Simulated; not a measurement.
**Simulated STM of Fe monolayer on Os(0001), started antiferromagnetic**

What would an STM show on Fe monolayer on Os(0001), started antiferromagnetic at several biases?

Calculated with an electronic-structure code; plane-wave DFT, PBE, built-in PAW, in the first sound run; inputs show where later runs differ.

### 1. Set-up

The cell holds 10 atoms: 8 Os and 2 Fe. Its edges and angles: a = 5.480 Å, b = 2.740 Å, c = 25.545 Å, α = 90.0°, β = 90.0°, γ = 60.0°. Vacuum lies along c.

### 2. Relaxation

The structure is relaxed first, because levels and dipoles at a surface follow the positions of the outer atoms.

File input.yaml:

```yaml
crystal:
  lattice:
    - [5.48, 0.0, 0.0]
    - [1.37, 2.3729096064, 0.0]
    - [0.0, 0.0, 25.5447585]
  atoms:
    - { symbol: Os, position: [0.0, 0.0, 0.3327492801] }
    - { symbol: Os, position: [0.5, 0.0, 0.3327492801] }
    - { symbol: Os, position: [0.33333333, 0.66666667, 0.4174331889] }
    - { symbol: Os, position: [0.83333333, 0.66666667, 0.4174331889] }
    - { symbol: Os, position: [0.0, 0.0, 0.5021170977] }
    - { symbol: Os, position: [0.5, 0.0, 0.5021170977] }
    - { symbol: Os, position: [0.33333333, 0.66666667, 0.5868010066] }
    - { symbol: Os, position: [0.83333333, 0.66666667, 0.5868010066] }
    - { symbol: Fe, position: [0.0, 0.0, 0.6672507199], spin: 3.0 }
    - { symbol: Fe, position: [0.5, 0.0, 0.6672507199], spin: -3.0 }
magnetization:
  spin_polarized: true
kpoints:
  mp_grid: { grid: [6, 12, 1] }
hamiltonian:
  xc: pbe
scf:
  occupations: { method: fermi_dirac, width: 0.1 }
  convergence: { dr2_threshold: 1.0e-08 }
efield:
  axis: 3
  dipole_correction: true
  ramp_position: 0.97
  ramp_width: 0.06
relax:
  f_tol: 0.015
  max_steps: 90
  constraints: [{ sites: [0, 1, 2, 3] }]
output:
  write_potential: true
  write_density: true
  volumetric_format: npy
```

Command:

```console
$ dft run input.yaml --threads 4 --pin off --max-ram 6144MiB --backend cpu --events-out ev --progress --plain --runs-dir out
```

Numbers of over 12 decimals in the logs are rounded to 6 here.

The program printed:

```text
Engine: dft, x86_64-unknown-linux-gnu
Pseudopotentials: kind: paw
Pseudopotential: Os, paw, valence charge 16, recommended cutoff 420 eV (normal), Os.paw
Pseudopotential: Fe, paw, valence charge 16, recommended cutoff 420 eV (normal), Fe.paw
Functional definition: PBE
  parameter kappa = 0.804
  parameter beta = 0.066725
  exchange = pbe_x(kappa = kappa, mu = beta*pi^2/3)
  correlation = pbe_c(beta = beta)
Crystal: 10 atoms, lattice volume = 332.172 Å³
Basis set: ecut = 420 eV, 6471 PW (Γ), exchange–correlation on 80×40×360 points (8 copies of the dense FFT grid, shifted against one another)
Bands: 100, of which v1, the nominal top of the filled ones, is band 80 counted from 1 (79 counted from 0)
Symmetry: 2 space group operations
k-points: 25 of 72 (time reversal used)
Non-local potential: Os, projectors of the file, l = 0: 3, l = 1: 2, l = 2: 2, l = 3: 1
Non-local potential: Fe, projectors of the file, l = 0: 3, l = 1: 2, l = 2: 3, l = 3: 1
PAW form: soft (Blöchl's): semilocal exchange-correlation on the pseudo side does not see the compensation charge
PAW one-centre angular grid: Os, 590 points (default); XC on 64 Gauss nodes
PAW one-centre angular grid: Fe, 590 points (default); XC on 64 Gauss nodes
Initial density: superposition of atomic densities (neutral atoms: chi_scale 0, normalization atom)
Starting moments: Σ|m| = 6 μB on 2 of 10 sites
Initial wavefunctions: pseudopotential atomic-orbital guess
Functional: x = pbe(κ = 0.804, μ = 0.219515), c = pbe(β = 0.066725)
SCF iter   1: F=—  HF=-100034.231638 eV  |F-HF|=—  |Δ(HF+E_count)|=         —  Δρ=2.11e-2 (↑2.11e-2 ↓2.11e-2)  dr2=1.64e1  dr2_m=1.47e-1  M=0.000 μB ∫|m|=6.335 μB  β_m=0.30  ethr=3.10e-3  p=-0.000 e·Å  D=-1.48e-6 V/Å  ΔV_dip=0.00 eV  dr2_dipole=5.47e-1  V_vac-E_F(+/−)=6.82/6.82 eV  ⟨swp⟩=7.9  Hψ=22183  notcnv=0  defer=24
Mixer restart at iter 1: flushing history
efield: sawtooth ramp at fractional position 0.9700 (set: `efield.ramp_position`, or a place that a band, a saddle search or an elastic batch's reference lends), width 0.0600; the density the first Hamiltonian is built on has a dipole p = -0.000 e·Å; the dipole correction subtracts the counter field D = -1.48e-6 V/Å, which shifts the + side's vacuum level by +0.00 eV against the − side's; the planar-averaged density in the ramp window peaks in size at 1.6e-5 e/Å³
preconditioner: auto → LDOS  [metal: Δε(μ)=0.005 eV  Ē_g=5.957 eV  σ=0.100 eV  W_gap=0.01  n_scr=66 (ndim 8)  ℏωp=18.2 eV  f_vac=0.521  D(μ)=9.46/eV (n_scr^D=48)]
spin=Collinear: LDOS preconditioning applied to the charge; magnetization (m = ρ↑ − ρ↓) channel mixes plain (no charge-response kernel on spin).
SCF iter   2: F=—  HF=-100032.788694 eV  |F-HF|=—  |Δ(HF+E_count)|=    1.44e0  Δρ=1.25e-2 (↑1.25e-2 ↓1.25e-2)  dr2=6.17e0  dr2_m=8.37e-2  M=-0.000 μB ∫|m|=6.380 μB  β_m=0.44  ethr=3.10e-3  p=0.009 e·Å  D=4.66e-3 V/Å  ΔV_dip=-0.12 eV  dr2_dipole=2.87e-2  V_vac-E_F(+/−)=6.26/6.38 eV  ⟨swp⟩=2.1  Hψ=8317  notcnv=0  defer=44
density mixer auto → msr1: a metal under ldos (density of states about μ 1.89 of a free-electron gas's, 66 screened modes)
SCF iter   3: F=—  HF=-100032.559328 eV  |F-HF|=—  |Δ(HF+E_count)|=   2.29e-1  Δρ=4.99e-3 (↑4.98e-3 ↓4.99e-3)  dr2=9.46e-1  dr2_m=1.34e-2  M=-0.000 μB ∫|m|=6.377 μB  β_m=0.51  ethr=3.10e-3  p=0.029 e·Å  D=1.59e-2 V/Å  ΔV_dip=-0.41 eV  dr2_dipole=1.72e-1  V_vac-E_F(+/−)=5.41/5.82 eV  ⟨swp⟩=2.5  Hψ=7809  notcnv=0  defer=44
SCF iter   4: F=—  HF=-100032.590782 eV  |F-HF|=—  |Δ(HF+E_count)|=   3.15e-2  Δρ=2.50e-3 (↑2.50e-3 ↓2.50e-3)  dr2=1.78e-1  dr2_m=1.17e-2  M=-0.000 μB ∫|m|=6.315 μB  β_m=0.63  ethr=5.92e-4  p=0.036 e·Å  D=1.97e-2 V/Å  ΔV_dip=-0.50 eV  dr2_dipole=6.56e-2  V_vac-E_F(+/−)=5.07/5.57 eV  ⟨swp⟩=2.0  Hψ=6420  notcnv=0  defer=46
SCF iter   5: F=—  HF=-100032.632350 eV  |F-HF|=—  |Δ(HF+E_count)|=         —  Δρ=4.27e-3 (↑4.26e-3 ↓4.27e-3)  dr2=6.62e-2  dr2_m=5.44e-2  M=-0.000 μB ∫|m|=6.068 μB  β_m=0.63  ethr=1.11e-4  p=0.044 e·Å  D=2.41e-2 V/Å  ΔV_dip=-0.62 eV  dr2_dipole=2.70e-2  V_vac-E_F(+/−)=4.80/5.41 eV  ⟨swp⟩=2.1  Hψ=7723  notcnv=0  defer=46
SCF iter   6: F=—  HF=-100032.625109 eV  |F-HF|=—  |Δ(HF+E_count)|=   7.24e-3  Δρ=1.43e-3 (↑1.43e-3 ↓1.43e-3)  dr2=3.26e-3  dr2_m=5.95e-3  M=-0.000 μB ∫|m|=6.087 μB  β_m=0.78  ethr=4.14e-5  p=0.042 e·Å  D=2.29e-2 V/Å  ΔV_dip=-0.59 eV  dr2_dipole=2.60e-4  V_vac-E_F(+/−)=4.82/5.40 eV  ⟨swp⟩=1.9  Hψ=5749  notcnv=0  defer=46
SCF iter   7: F=—  HF=-100032.627927 eV  |F-HF|=—  |Δ(HF+E_count)|=   2.82e-3  Δρ=9.43e-4 (↑9.42e-4 ↓9.43e-4)  dr2=7.08e-3  dr2_m=1.64e-3  M=-0.000 μB ∫|m|=6.057 μB  β_m=0.67  ethr=2.04e-6  p=0.045 e·Å  D=2.45e-2 V/Å  ΔV_dip=-0.63 eV  dr2_dipole=1.97e-3  V_vac-E_F(+/−)=4.73/5.35 eV  ⟨swp⟩=3.0  Hψ=10533  notcnv=0  defer=46
SCF iter   8: F=—  HF=-100032.626637 eV  |F-HF|=—  |Δ(HF+E_count)|=   1.29e-3  Δρ=1.77e-4 (↑1.77e-4 ↓1.77e-4)  dr2=2.86e-4  dr2_m=2.30e-5  M=-0.000 μB ∫|m|=6.060 μB  β_m=0.61  ethr=2.04e-6  p=0.044 e·Å  D=2.42e-2 V/Å  ΔV_dip=-0.62 eV  dr2_dipole=6.13e-7  V_vac-E_F(+/−)=4.73/5.35 eV  ⟨swp⟩=2.4  Hψ=9376  notcnv=0  defer=46
SCF iter   9: F=—  HF=-100032.626580 eV  |F-HF|=—  |Δ(HF+E_count)|=   5.71e-5  Δρ=5.30e-5 (↑5.30e-5 ↓5.28e-5)  dr2=4.01e-5  dr2_m=3.87e-6  M=-0.000 μB ∫|m|=6.058 μB  β_m=0.61  ethr=1.79e-7  p=0.045 e·Å  D=2.43e-2 V/Å  ΔV_dip=-0.62 eV  dr2_dipole=1.14e-5  V_vac-E_F(+/−)=4.73/5.35 eV  ⟨swp⟩=3.0  Hψ=10685  notcnv=0  defer=46
SCF iter  10: F=—  HF=-100032.626589 eV  |F-HF|=—  |Δ(HF+E_count)|=   8.28e-6  Δρ=3.86e-5 (↑3.85e-5 ↓3.86e-5)  dr2=1.26e-5  dr2_m=5.28e-7  M=-0.000 μB ∫|m|=6.057 μB  β_m=0.68  ethr=2.51e-8  p=0.045 e·Å  D=2.44e-2 V/Å  ΔV_dip=-0.62 eV  dr2_dipole=3.11e-8  V_vac-E_F(+/−)=4.72/5.35 eV  ⟨swp⟩=2.0  Hψ=8902  notcnv=0  defer=46
SCF iter  11: F=—  HF=-100032.626587 eV  |F-HF|=—  |Δ(HF+E_count)|=   1.21e-6  Δρ=9.25e-6 (↑9.12e-6 ↓9.25e-6)  dr2=8.29e-7  dr2_m=1.82e-7  M=0.000 μB ∫|m|=6.057 μB  β_m=0.67  ethr=7.88e-9  p=0.045 e·Å  D=2.44e-2 V/Å  ΔV_dip=-0.62 eV  dr2_dipole=5.40e-10  V_vac-E_F(+/−)=4.72/5.35 eV  ⟨swp⟩=2.9  Hψ=9148  notcnv=0  defer=46
SCF iter  12: F=—  HF=-100032.626587 eV  |F-HF|=—  |Δ(HF+E_count)|=   1.41e-7  Δρ=4.65e-6 (↑4.65e-6 ↓4.65e-6)  dr2=5.82e-8  dr2_m=5.61e-8  M=-0.000 μB ∫|m|=6.058 μB  β_m=0.76  ethr=5.18e-10  p=0.045 e·Å  D=2.44e-2 V/Å  ΔV_dip=-0.62 eV  dr2_dipole=5.81e-10  V_vac-E_F(+/−)=4.72/5.35 eV  ⟨swp⟩=3.0  Hψ=9446  notcnv=0  defer=46
[...]
density mixer auto → msr1: a metal under ldos (density of states about μ 1.92 of a free-electron gas's, 66 screened modes)
SCF iter   3: F=—  HF=-100032.663540 eV  |F-HF|=—  |Δ(HF+E_count)|=   3.22e-4  Δρ=1.84e-4 (↑1.84e-4 ↓1.84e-4)  dr2=1.47e-4  dr2_m=9.00e-5  M=-0.000 μB ∫|m|=5.880 μB  β_m=0.58  ethr=1.26e-6  p=0.046 e·Å  D=2.52e-2 V/Å  ΔV_dip=-0.64 eV  dr2_dipole=5.03e-5  V_vac-E_F(+/−)=4.71/5.35 eV  ⟨swp⟩=2.0  Hψ=6893  notcnv=0  defer=48
SCF iter   4: F=—  HF=-100032.663543 eV  |F-HF|=—  |Δ(HF+E_count)|=   3.33e-6  Δρ=6.01e-5 (↑6.01e-5 ↓6.01e-5)  dr2=8.22e-6  dr2_m=8.09e-6  M=-0.000 μB ∫|m|=5.879 μB  β_m=0.65  ethr=9.21e-8  p=0.046 e·Å  D=2.53e-2 V/Å  ΔV_dip=-0.65 eV  dr2_dipole=5.36e-8  V_vac-E_F(+/−)=4.71/5.35 eV  ⟨swp⟩=2.8  Hψ=9953  notcnv=0  defer=48
SCF iter   5: F=—  HF=-100032.663550 eV  |F-HF|=—  |Δ(HF+E_count)|=   6.37e-6  Δρ=5.06e-5 (↑5.06e-5 ↓5.06e-5)  dr2=1.27e-5  dr2_m=5.56e-6  M=-0.000 μB ∫|m|=5.881 μB  β_m=0.65  ethr=5.14e-9  p=0.046 e·Å  D=2.53e-2 V/Å  ΔV_dip=-0.65 eV  dr2_dipole=2.97e-6  V_vac-E_F(+/−)=4.71/5.35 eV  ⟨swp⟩=3.0  Hψ=11271  notcnv=0  defer=48
SCF iter   6: F=—  HF=-100032.663547 eV  |F-HF|=—  |Δ(HF+E_count)|=   2.87e-6  Δρ=8.90e-6 (↑8.88e-6 ↓8.90e-6)  dr2=8.28e-7  dr2_m=1.88e-7  M=-0.000 μB ∫|m|=5.881 μB  β_m=0.77  ethr=5.14e-9  p=0.047 e·Å  D=2.54e-2 V/Å  ΔV_dip=-0.65 eV  dr2_dipole=3.48e-7  V_vac-E_F(+/−)=4.71/5.35 eV  ⟨swp⟩=2.1  Hψ=8842  notcnv=0  defer=48
SCF iter   7: F=—  HF=-100032.663547 eV  |F-HF|=—  |Δ(HF+E_count)|=   1.11e-7  Δρ=4.36e-6 (↑4.36e-6 ↓4.36e-6)  dr2=5.33e-7  dr2_m=3.76e-8  M=0.000 μB ∫|m|=5.881 μB  β_m=0.74  ethr=5.17e-10  p=0.047 e·Å  D=2.54e-2 V/Å  ΔV_dip=-0.65 eV  dr2_dipole=1.81e-7  V_vac-E_F(+/−)=4.71/5.35 eV  ⟨swp⟩=2.0  Hψ=7507  notcnv=0  defer=48
SCF iter   8: F=—  HF=-100032.663547 eV  |F-HF|=—  |Δ(HF+E_count)|=   1.10e-8  Δρ=9.80e-7 (↑9.80e-7 ↓9.76e-7)  dr2=9.04e-8  dr2_m=1.02e-9  M=0.000 μB ∫|m|=5.882 μB  β_m=0.63  ethr=3.33e-10  p=0.047 e·Å  D=2.54e-2 V/Å  ΔV_dip=-0.65 eV  dr2_dipole=4.24e-8  V_vac-E_F(+/−)=4.71/5.35 eV  ⟨swp⟩=2.0  Hψ=6694  notcnv=0  defer=48
SCF iter   9: F=—  HF=-100032.663547 eV  |F-HF|=—  |Δ(HF+E_count)|=   1.56e-9  Δρ=6.02e-7 (↑5.58e-7 ↓6.02e-7)  dr2=2.96e-8  dr2_m=4.87e-10  M=-0.000 μB ∫|m|=5.882 μB  β_m=0.81  ethr=5.65e-11  p=0.047 e·Å  D=2.54e-2 V/Å  ΔV_dip=-0.65 eV  dr2_dipole=1.53e-8  V_vac-E_F(+/−)=4.71/5.35 eV  ⟨swp⟩=2.0  Hψ=6589  notcnv=0  defer=48
SCF iter  10: F=—  HF=-100032.663547 eV  |F-HF|=—  |Δ(HF+E_count)|=   5.79e-9  Δρ=6.30e-7 (↑6.30e-7 ↓5.40e-7)  dr2=1.68e-8  dr2_m=3.49e-10  M=0.000 μB ∫|m|=5.882 μB  β_m=0.90  ethr=6.25e-12  p=0.047 e·Å  D=2.54e-2 V/Å  ΔV_dip=-0.65 eV  dr2_dipole=7.29e-9  V_vac-E_F(+/−)=4.71/5.35 eV  ⟨swp⟩=8.9  Hψ=29325  notcnv=0
SCF iter  11: F=-100032.663547 eV  HF=-100032.663547 eV  |F-HF|=2.33e-10  |Δ(HF+E_count)|=  1.31e-10  Δρ=1.68e-7 (↑9.16e-8 ↓1.68e-7)  dr2=2.16e-10  dr2_m=1.59e-11  M=-0.000 μB ∫|m|=5.882 μB  ethr=6.25e-12  p=0.047 e·Å  D=2.54e-2 V/Å  ΔV_dip=-0.65 eV  dr2_dipole=1.22e-13  V_vac-E_F(+/−)=4.71/5.35 eV  ⟨swp⟩=7.6  Hψ=25341  notcnv=0
SCF 4 converged in 11 iterations: F = -100032.663547 eV  dr2 = 2.16e-10
relax step   4: F+E_penalty+E_count = -100032.66354705 eV  Δ(F+E_penalty+E_count) = -7.008e-4 eV  max|allowed force component| = 7.756e-3 eV/Å  Δτ_max = 0.0123 Å  (11 SCF iters, accepted)
NSCF: frozen V_eff on 25 k-points
the band table was solved once a step of the walk had ended and its energy, with any forces and stress, was formed, with the checks that follow a solve (23085 applications of the Hamiltonian). They found nothing against the state; the energy, forces and stress were not computed again (output.eigenvalues in the input reference)
WARN: The output density's exchange-correlation potential varies sharply where the density is thin. Do not read a vacuum level from v_tot or v_xc, or from such a field of the output density. On a cell that repeats whose density bears no net charge and no dipole along the vacuum's axis use v_es (v_loc + v_h of the components); under efield.dipole_correction with no amplitude use v_es + v_field, which holds any externa [...]
SCF converged after 11 iterations
Magnetization: -0.0000 μB (80.0000 up, 80.0000 down)
Absolute magnetization: 5.8936 μB (∫|ρ↑−ρ↓|, with the PAW one-centre terms)
Spin contamination: 2.5706 ħ² per cell (⟨S²⟩ above its minimum at these occupations)
Per-site moments (μB) at R_I (Å): [(0.038970, 1.105477), (-0.038970, 1.105477), (0.032921, 1.105477), (-0.032921, 1.105477), (0.044947, 1.108049), (-0.044947, 1.108049), (0.016983, 1.047850), (-0.016982, 1.047851), (2.512607, 1.047851), (-2.512610, 1.047850)]
Free energy (F): -100032.663547 eV
Harris-Foulkes:  -100032.663547 eV  (|F-HF|=2.33e-10)
Internal energy: -100032.353935 eV  (E = F + TS)
E sigma→0 (E₀):  -100032.508741 eV
Entropy (-TS):   -0.309612 eV (-30.961 meV/atom)
Fermi energy:    7.150637 eV
Dipole field:    D = 0.025376 V/Å  (p = 0.046584 e·Å, saw-weighted, corrected)
Work function:   Φ+ = 4.7066 eV   Φ− = 5.3549 eV
Levels:          The Fermi level and band energies are counted from a zero that moves with the ramp; work functions are not
--- Per-component energies (eV) ---
  E_band       = -3707.816677
  E_kinetic    = 5180.129392
  E_local      = -271748.917747  (includes V_loc(G=0)·N_el)
  E_nonlocal   = 427.929522
  E_hartree    = 133637.641032
  E_xc         = -2360.764295
  E_vxc        = -2564.197954  (∫ρ·V_xc dr)
  E_paw        = -74829.314897  (= ΣΔE_a)
  E_vpaw       = -2277.898429  (= ΣTr[D̂ρ^β])
  E_aug_tail   = 0.001160  (compensation charges beyond the density's cutoff)
  E_efield     = 0.000591  (sawtooth field / dipole correction)
  E_vefield    = -0.145962  (∫n·V_field dr)
  E_ewald      = 109660.941308
  E_smearing   = -0.309612  (= −TS)
  E_closure    = 0.000000  (closes the sum)
  Σ components = -100032.663547   (vs F -100032.663547, Δ=0.00e0)
--- Forces (eV/Å), atoms counted from 1 ---
  atom   1  Os    -0.00125534     0.00072477     0.74174079
  atom   2  Os    -0.00125520     0.00072469     0.74174074
  atom   3  Os     0.00145384    -0.00083938    -0.73811695
  atom   4  Os     0.00145407    -0.00083951    -0.73811718
  atom   5  Os    -0.00000395     0.00000228    -0.00775610
  atom   6  Os    -0.00000299     0.00000173    -0.00775563
  atom   7  Os     0.00032820    -0.00018949     0.00418979
  atom   8  Os     0.00032855    -0.00018969     0.00419096
  atom   9  Fe    -0.00052361     0.00030231    -0.00005821
  atom  10  Fe    -0.00052338     0.00030217    -0.00005980
  max |Σ_I F_I| component: 1.59e-6 eV/Å
--- Band table (eV; the first three rows and the last of 50) ---
  k-point 0 ↑: bands = [... 76 lower, 6.6552, 6.8570, 6.9304, 7.0965, 7.4641, 7.5757, 7.5986, 7.8028, ... 16 higher]
  k-point 1 ↑: bands = [... 76 lower, 6.4663, 6.5450, 6.8617, 6.8949, 7.0195, 7.0972, 7.2725, 7.6675, ... 16 higher]
  k-point 2 ↑: bands = [... 76 lower, 5.9623, 6.2013, 6.3032, 6.5584, 6.6946, 6.9812, 7.3280, 7.5014, ... 16 higher]
  k-point 24 ↓: bands = [... 76 lower, 6.3176, 7.1761, 7.3242, 7.3405, 7.3940, 7.6445, 8.0609, 8.5781, ... 16 higher]
--- Relaxed structure (4 steps of the walk, 4 accepted, 0 SCFs on fresh bases) ---
  F+E_penalty+E_count = -100032.66354705 eV   max|allowed force component| = 7.756e-3 eV/Å
  atoms:
    - { symbol: Os, position: [0.0, 0.0, 0.332749] }
    - { symbol: Os, position: [0.500000, 0.0, 0.332749] }
    - { symbol: Os, position: [0.333333, 0.66666667, 0.417433] }
    - { symbol: Os, position: [0.833333, 0.66666667, 0.417433] }
    - { symbol: Os, position: [0.000181784, -0.000181784, 0.502444] }
    - { symbol: Os, position: [0.500182, -0.000181781, 0.502444] }
    - { symbol: Os, position: [0.332241, 0.667759, 0.588297] }
    - { symbol: Os, position: [0.832241, 0.667759, 0.588297] }
    - { symbol: Fe, position: [-0.00201542, 0.00201542, 0.666171] }
    - { symbol: Fe, position: [0.497985, 0.00201542, 0.666171] }
```

Run time: 2.8 min. Hardware: 4 threads of Intel Xeon Platinum 8375C at 2.90GHz (Ice Lake), shared host; peak memory 1.9 GiB; 11 min of CPU time.

Step by step:

| step | energy less that of the first step (eV) | largest force component (eV/Å) |
| --- | --- | --- |
| 1 | 0.0000 | 0.6500 |
| 2 | -0.0287 | 0.1109 |
| 3 | -0.0363 | 0.0614 |
| 4 | -0.0370 | 0.0078 |

Forces are held to the 2 operations that the run works with; a distortion that breaks them can't arise in this run.

The atoms that moved most (Å):

| atom | dx | dy | dz | length |
| --- | --- | --- | --- | --- |
| Os8 | -0.004 | 0.003 | 0.038 | 0.039 |
| Os7 | -0.004 | 0.003 | 0.038 | 0.039 |
| Fe10 | -0.008 | 0.005 | -0.028 | 0.029 |
| Fe9 | -0.008 | 0.005 | -0.028 | 0.029 |
| Os6 | 0.001 | 0.000 | 0.008 | 0.008 |
| Os5 | 0.001 | 0.000 | 0.008 | 0.008 |

Numbers from this step:

```yaml
energy_at_zero_smearing: -100032.5087 eV
work_function_upper_face: 4.707 eV
work_function_lower_face: 5.355 eV
dipole_along_the_normal: 0.04658 e·Å
step_between_the_vacuum_levels: -0.6482 eV
```

Site moment by atom:

| atom | site moment (μB) |
| --- | --- |
| Os1 | 0.04 |
| Os2 | -0.04 |
| Os3 | 0.03 |
| Os4 | -0.03 |
| Os5 | 0.04 |
| Os6 | -0.04 |
| Os7 | 0.02 |
| Os8 | -0.02 |
| Fe9 | 2.51 |
| Fe10 | -2.51 |

The relaxation took 4 steps and lowered the energy by 0.037 eV; the largest force on the free atoms ends at 0.0078 eV/Å.

The work function of the upper face is 4.71 eV.

[end of part 1 of 3]

[Logs are printed without paths, hosts, clocks, repeated set-up lines and the standing remarks that a program may print on its own settings, such as how far it seeks lower states.]

[Hosts, paths, dates, database ids (printed as entryN), source tags and the programs' standing remarks are cut or masked in the printed files.]
